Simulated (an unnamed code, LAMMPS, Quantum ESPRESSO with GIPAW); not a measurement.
# Melt-quench, DFT and GIPAW on a model silicon aluminium oxynitride glass, part 3 of 3

LAMMPS, the unnamed code and Quantum ESPRESSO with GIPAW; PBE.

So far. Step 3 (Electric field gradients): The largest coupling is 10.0 MHz, on Al7 (Al[4]).

### 5. Magnetic response

Level of this step: DFT, PBE, plane-wave PAW (pslibrary 1.0.0 recipes), scalar-relativistic, GIPAW shieldings (Quantum ESPRESSO with GIPAW).

A weak, long-wave magnetic field induces currents, and the field that they make at each nucleus is its shielding.

nmr.in

```
&inputgipaw
  job = 'nmr'
  prefix = 'x'
  tmp_dir = './tmp/'
  restart_mode = 'from_scratch'
  verbosity = 'low'
  q_gipaw = 0.01
  spline_ps = .true.
  conv_threshold = 1.0d-12
  use_nmr_macroscopic_shape = .false.
  pawproj(1) = .true.
  pawproj(2) = .true.
  pawproj(3) = .true.
  pawproj(4) = .true.
  pawproj(5) = .true.
/
```

Launch:

```bash
$ mpirun -np 4 gipaw.x -in nmr.in > nmr.out
```

What it wrote:

```text
[banner, memory and clock lines left out]
[a note of our patched build left out]

     Parallelizing q-star over 1 images

     IMPORTANT: XC functional enforced from input :
     Exchange-correlation= PBE
                           (   1   4   3   4   0   0   0)
     Any further DFT definition will be discarded
     Please, verify this is what you really want

     Check: negative core charge=   -0.000003
[...]
projs nearly linearly dependent: l=0  n1,n2= 1, 2  s=  0.99170024
[...]
alpha_pv=     79.3388 eV

     spline_ps is .false., expect some extrapolation errors

     q-space interpolation up to    60.00 Rydberg

     GIPAW job: nmr
     NMR macroscopic correction: no
[...]
Computing the magnetic susceptibility     isolve=0    ethr=  0.1000E-11
     Starting from scratch
     k-point #    1 of     1      pool #  1

     End of magnetic susceptibility calculation

     f-sum rule (1st term):
          -131.4027          0.2670          0.3213
             0.2722       -131.4920          0.2435
             0.3020          0.2706       -131.3639

     f-sum rule (2nd term):
            -2.9364          0.0032          0.0053
             0.0035         -2.9258          0.0107
             0.0047          0.0104         -2.9282

     f-sum rule (should be  -134.3815):
          -134.3391          0.2702          0.3267
             0.2758       -134.4179          0.2542
             0.3067          0.2810       -134.2921

[... susceptibilities left out ...]
     Contributions to the NMR chemical shifts: -------------------------------

     Macroscopic shape contribution in ppm:                    0.00
             0.0000          0.0000          0.0000
             0.0000          0.0000          0.0000
             0.0000          0.0000          0.0000

     Core contribution in ppm:

     Atom  1  Si  pos: (  0.166387  0.470917  0.210979)  core sigma:         837.79
     Atom  2  Si  pos: (  0.783544  0.889853  0.212705)  core sigma:         837.79
     Atom  3  Si  pos: (  0.887309  0.226392  0.954297)  core sigma:         837.79
     Atom  4  Si  pos: (  0.943796  0.635522  0.561623)  core sigma:         837.79
     Atom  5  Si  pos: (  0.478429  0.169861  0.099990)  core sigma:         837.79
     Atom  6  Si  pos: (  0.026507  0.985901  0.593875)  core sigma:         837.79
     Atom  7  Al  pos: (  0.259045  0.794983  0.928804)  core sigma:         766.76
     Atom  8  Al  pos: (  0.644120  0.555622  0.901450)  core sigma:         766.76
     Atom  9  Ca  pos: (  0.410763  0.768632  0.452994)  core sigma:        1265.05
     Atom 10  Ca  pos: (  0.267451  0.320367  0.715273)  core sigma:        1265.05
     Atom 11  O   pos: (  0.939053  0.161013  0.723216)  core sigma:         271.07
     Atom 12  O   pos: (  0.923169  0.021458  0.077381)  core sigma:         271.07
     Atom 13  O   pos: (  0.757784  0.552011  0.670309)  core sigma:         271.07
     Atom 14  O   pos: (  0.365255  0.331579  0.229755)  core sigma:         271.07
     Atom 15  O   pos: (  0.581438  0.016761  0.257136)  core sigma:         271.07
[...]
Atom 21  O   pos: (  0.241389  0.039079  0.525222)  core sigma:         271.07
     Atom 22  N   pos: (  0.879347  0.852789  0.440341)  core sigma:         235.78
     Atom 23  N   pos: (  0.646190  0.291371  0.964274)  core sigma:         235.78
     Atom 24  N   pos: (  0.047427  0.398924  0.008891)  core sigma:         235.78
     Atom 25  N   pos: (  0.108320  0.496088  0.454271)  core sigma:         235.78

     Bare contribution in ppm:

     Atom  1  Si  pos: (  0.166387  0.470917  0.210979)  bare sigma:         -28.61
[...]
Atom  2  Si  pos: (  0.783544  0.889853  0.212705)  bare sigma:         -28.11
[...]
Atom  3  Si  pos: (  0.887309  0.226392  0.954297)  bare sigma:         -28.47
[...]
Atom  1  Si  pos: (  0.166387  0.470917  0.210979)  Total sigma:         390.62
[...]
Si      1    anisotropy:     98.21    eta:    0.6265
[...]
Atom  2  Si  pos: (  0.783544  0.889853  0.212705)  Total sigma:         405.04
[...]
Si      2    anisotropy:    -48.35    eta:    0.8996
[...]
Atom  3  Si  pos: (  0.887309  0.226392  0.954297)  Total sigma:         399.45
[...]
Si      3    anisotropy:    104.66    eta:    0.3124
[...]
Atom  4  Si  pos: (  0.943796  0.635522  0.561623)  Total sigma:         394.48
[...]
Si      4    anisotropy:    185.10    eta:    0.3099
[...]
Atom  5  Si  pos: (  0.478429  0.169861  0.099990)  Total sigma:         406.63
[...]
Si      5    anisotropy:    -37.04    eta:    0.7711
[...]
Atom  6  Si  pos: (  0.026507  0.985901  0.593875)  Total sigma:         401.21
[...]
Si      6    anisotropy:   -104.96    eta:    0.9688
[...]
Atom  7  Al  pos: (  0.259045  0.794983  0.928804)  Total sigma:         491.64
[...]
Al      7    anisotropy:    -48.99    eta:    0.3592
[...]
Atom  8  Al  pos: (  0.644120  0.555622  0.901450)  Total sigma:         492.62
[...]
Al      8    anisotropy:    -23.95    eta:    0.8207
[...]
Atom  9  Ca  pos: (  0.410763  0.768632  0.452994)  Total sigma:        1089.65
[...]
Ca      9    anisotropy:    -55.77    eta:    0.3824
[...]
Atom 10  Ca  pos: (  0.267451  0.320367  0.715273)  Total sigma:        1066.04
[...]
Ca     10    anisotropy:    -74.14    eta:    0.7127
[...]
Atom 11  O   pos: (  0.939053  0.161013  0.723216)  Total sigma:         181.09
[...]
O      11    anisotropy:    -61.63    eta:    0.9827
[...]
Atom 12  O   pos: (  0.923169  0.021458  0.077381)  Total sigma:         161.47
[...]
O      12    anisotropy:     70.93    eta:    0.5516
[...]
Atom 13  O   pos: (  0.757784  0.552011  0.670309)  Total sigma:         165.69
[...]
O      13    anisotropy:    -94.89    eta:    0.9815
[...]
Atom 14  O   pos: (  0.365255  0.331579  0.229755)  Total sigma:         154.28
[...]
O      14    anisotropy:    -95.19    eta:    0.9878
[...]
Atom 15  O   pos: (  0.581438  0.016761  0.257136)  Total sigma:         145.64
[...]
O      15    anisotropy:     59.57    eta:    0.3025
[...]
Atom 16  O   pos: (  0.339599  0.040450  0.952964)  Total sigma:         174.39
[...]
O      16    anisotropy:     37.57    eta:    0.8562
[...]
Atom 17  O   pos: (  0.246679  0.697182  0.163276)  Total sigma:         140.43
[...]
O      17    anisotropy:    -61.30    eta:    0.8515
[...]
Atom 18  O   pos: (  0.710881  0.694407  0.107691)  Total sigma:         193.77
[...]
O      18    anisotropy:     47.48    eta:    0.8030
[...]
Atom 19  O   pos: (  0.058752  0.786767  0.742483)  Total sigma:         137.77
[...]
O      19    anisotropy:     10.28    eta:    0.4035
[...]
Atom 20  O   pos: (  0.416865  0.637844  0.799621)  Total sigma:         151.54
[...]
O      20    anisotropy:    -54.01    eta:    0.2446
[...]
Atom 21  O   pos: (  0.241389  0.039079  0.525222)  Total sigma:          62.22
[...]
O      21    anisotropy:    158.04    eta:    0.4467
[...]
Atom 22  N   pos: (  0.879347  0.852789  0.440341)  Total sigma:         134.04
[...]
N      22    anisotropy:     45.06    eta:    0.6185
[...]
Atom 23  N   pos: (  0.646190  0.291371  0.964274)  Total sigma:         148.37
[...]
N      23    anisotropy:    -62.57    eta:    0.6957
[...]
Atom 24  N   pos: (  0.047427  0.398924  0.008891)  Total sigma:         120.87
[...]
N      24    anisotropy:    -57.76    eta:    0.4790
[...]
Atom 25  N   pos: (  0.108320  0.496088  0.454271)  Total sigma:         108.90
[...]
N      25    anisotropy:   -107.98    eta:    0.5181
[...]
```

This build of gipaw.x prints that it isn't audited and that its numbers are no references by themselves.

The f-sum rule, a check on cutoff and mesh, is missed by at most 0.089 electrons on its diagonal, or 0.004 an atom. Its off-diagonal terms don't vanish on a single k-point.

### 6. NMR parameters atom by atom

To read the numbers as a spectroscopist would, each atom is sorted by its first and second neighbours.

The shieldings hold no macroscopic shape term. Neighbours count within bond cut-offs, each next neighbour once, also across a shared edge; Qn counts bridges to any network cation, and angles are those at anions between two network cations; modifiers count anions within a fixed reach (Li 2.6, Na and Ca 3.0, Sr 3.2, Ba 3.4, K 3.45 Å to O), and bonds to H stay out of an anion's mean; (×n) marks like atoms. Qn is a tetrahedron with n bridging anions; a number in brackets is a coordination number. C_Q is for 27Al, 17O, 14N and 43Ca.

```csv
atom,surroundings,further,mean bond (Å),bridge angle (°),σ_iso (ppm),span (ppm),C_Q (MHz),η_Q
Si1,SiN2O2,"next 1 Al, 3 Si",1.700,132,390.6,118.7,-,-
Si2,SiNO3,"next 1 Al, 4 Si (an anion bridges three)",1.658,137,405.0,62.8,-,-
Si3,SiN2O2,"next 1 Al, 4 Si (an anion bridges three)",1.689,137,399.5,115.6,-,-
Si4,SiN2O2,"next 2 Al, 3 Si (an anion bridges three) (a shared edge)",1.711,135,394.5,204.2,-,-
Si5,SiNO3,"next 2 Al, 3 Si (an anion bridges three)",1.668,133,406.6,46.6,-,-
Si6,SiNO3,"next 1 Al, 3 Si (an anion bridges three) (a shared edge)",1.670,143,401.2,138.9,-,-
Al7,Al[4],"O4; next 1 Al, 4 Si (an anion bridges three)",1.803,128,491.6,54.9,9.99,0.25
Al8,Al[4],"NO3; next 1 Al, 4 Si (an anion bridges three)",1.810,139,492.6,30.5,7.54,0.16
Ca9,Ca[5],NO4,2.491,-,1090,63,-2.35,0.84
Ca10,Ca[6],N2O4,2.495,-,1066,92,-3.84,0.45
O11,bridging Si-O-Si,near 1 Ca,1.658,143,181.1,-,-5.64,0.03
O12,bridging Si-O-Si,-,1.645,133,161.5,-,-5.09,0.43
O13,bridging Al-O-Si,-,1.687,141,165.7,-,-3.94,0.67
O14,bridging Si-O-Si,-,1.656,138,154.3,-,-5.35,0.39
O15,bridging Si-O-Si,near 1 Ca,1.674,124,145.6,-,-4.62,0.78
O16,bridging Al-O-Si,near 1 Ca,1.724,138,174.4,-,-4.85,0.49
O17,bridging Al-O-Si,near 1 Ca,1.723,123,140.4,-,-3.34,0.81
O18,bridging Al-O-Si,-,1.694,153,193.8,-,-4.81,0.37
O19,O on 3 (AlSiSi),-,1.810,-,137.8,-,5.01,0.39
O20,bridging Al-O-Al,near 2 Ca,1.794,122,151.5,-,1.67,1.00
O21,non-bridging Si-O,near 2 Ca,1.600,-,62.2,-,-2.89,0.41
N22,N on 3 (SiSiSi),-,1.743,-,134.0,-,-2.27,0.32
N23,N on 3 (AlSiSi),-,1.770,-,148.4,-,-1.98,0.45
N24,bridging Si-N-Si,near 1 Ca,1.681,136,120.9,-,1.59,0.99
N25,bridging Si-N-Si,near 2 Ca,1.699,130,108.9,-,-1.71,0.92
```

Gathered by surroundings (P_Q = |C_Q| (1 + η²/3)^½):

```csv
nucleus,surroundings,atoms,scale,mean (ppm),range (ppm),mean P_Q (MHz)
29Si,SiN2O2,3,σ_iso,394.9,390.6 to 399.5,-
29Si,SiNO3,3,σ_iso,404.3,401.2 to 406.6,-
27Al,Al[4],2,σ_iso,492.1,491.6 to 492.6,8.84
17O,non-bridging Si-O,1,σ_iso,62.2,-,2.97
17O,O on 3 (AlSiSi),1,σ_iso,137.8,-,5.13
17O,bridging Al-O-Al,1,σ_iso,151.5,-,1.92
17O,bridging Si-O-Si,4,σ_iso,160.6,145.6 to 181.1,5.36
17O,bridging Al-O-Si,4,σ_iso,168.6,140.4 to 193.8,4.47
15N,bridging Si-N-Si,2,σ_iso,114.9,108.9 to 120.9,-
15N,N on 3 (SiSiSi),1,σ_iso,134.0,-,-
15N,N on 3 (AlSiSi),1,σ_iso,148.4,-,-
43Ca,Ca[6],1,σ_iso,1066,-,3.96
43Ca,Ca[5],1,σ_iso,1090,-,2.61
```

### 7. Results

- non-bridging anions per network cation: 0.12
- 29Si, SiN2O2: 3 atoms, mean σ_iso 394.9 ppm
- 29Si, SiNO3: 3 atoms, mean σ_iso 404.3 ppm
- 27Al, Al with 4 neighbours: 2 atoms, mean σ_iso 492.1 ppm, mean P_Q 8.84 MHz
- 17O, non-bridging Si-O: 1 atom, mean σ_iso 62.2 ppm, mean P_Q 2.97 MHz
- 17O, O on 3 (AlSiSi): 1 atom, mean σ_iso 137.8 ppm, mean P_Q 5.13 MHz
- 17O, bridging Al-O-Al: 1 atom, mean σ_iso 151.5 ppm, mean P_Q 1.92 MHz
- 17O, bridging Si-O-Si: 4 atoms, mean σ_iso 160.6 ppm, mean P_Q 5.36 MHz
- 17O, bridging Al-O-Si: 4 atoms, mean σ_iso 168.6 ppm, mean P_Q 4.47 MHz
- 15N, bridging Si-N-Si: 2 atoms, mean σ_iso 114.9 ppm
- 15N, N on 3 (SiSiSi): 1 atom, mean σ_iso 134.0 ppm
- 15N, N on 3 (AlSiSi): 1 atom, mean σ_iso 148.4 ppm
- 43Ca, Ca with 6 neighbours: 1 atom, mean σ_iso 1066 ppm, mean P_Q 3.96 MHz
- 43Ca, Ca with 5 neighbours: 1 atom, mean σ_iso 1090 ppm, mean P_Q 2.61 MHz

In words: The 25 atoms fall into 13 classes of surroundings; 29Si covers σ_iso 390.6 to 406.6 ppm over SiN2O2 and SiNO3. Non-bridging oxygens have smaller couplings than bridging ones (mean P_Q 3.0 against 4.6 MHz), as their bonds to the modifiers are more ionic. Al-O-Si bridges have a mean P_Q of 4.5 MHz and Si-O-Si bridges 5.4 MHz, the drop that parts them in ¹⁷O MQMAS. The cell grew by 0.2 % in volume. A cell this small, quenched at 20 K/ps, samples local units but gives no reliable shares of them. Strain and the lack of motion tend to raise the couplings of tetrahedral and modifier sites above measured ones. The cell's shape was held, which leaves principal stresses that differ by up to 10.3 GPa. In tests on four oxide crystals this set-up gave field gradients 4 to 9 % above those of a second PAW code at oxygen, and 6 % below at Al in corundum. Semilocal functionals place the empty d states of Ca too low, which deshields neighbouring O and F too much. The response used a single k-point, (¼, ¼, ¼). In tests on three oxide cells of about 25 atoms that left errors of 1 to 3.5 ppm on Si and Al, under 1 ppm on B, Li and H and 5 to 12 ppm on O (r.m.s., against a shifted 2×2×2 mesh); other nuclei were not tested. Spans missed by up to 10 ppm on Si and Al and by tens of ppm on O, so none are given for anions.

[Banner, clock, file and message-heading lines were taken out of the pw.x and gipaw.x logs.]

[Logs are printed without paths, hosts, clocks, repeated set-up lines and the standing remarks that a program may print on its own settings, such as how far it seeks lower states.]

[Hosts, paths, dates, database ids (printed as entryN), source tags and the programs' standing remarks are cut or masked in the printed files.]

[Where a shifted k mesh is named, it is that of the shielding runs; field gradients and relaxations by the unnamed code can have run on the unshifted mesh.]

[This study's Quantum ESPRESSO runs used a patched development version (8.0dev).]
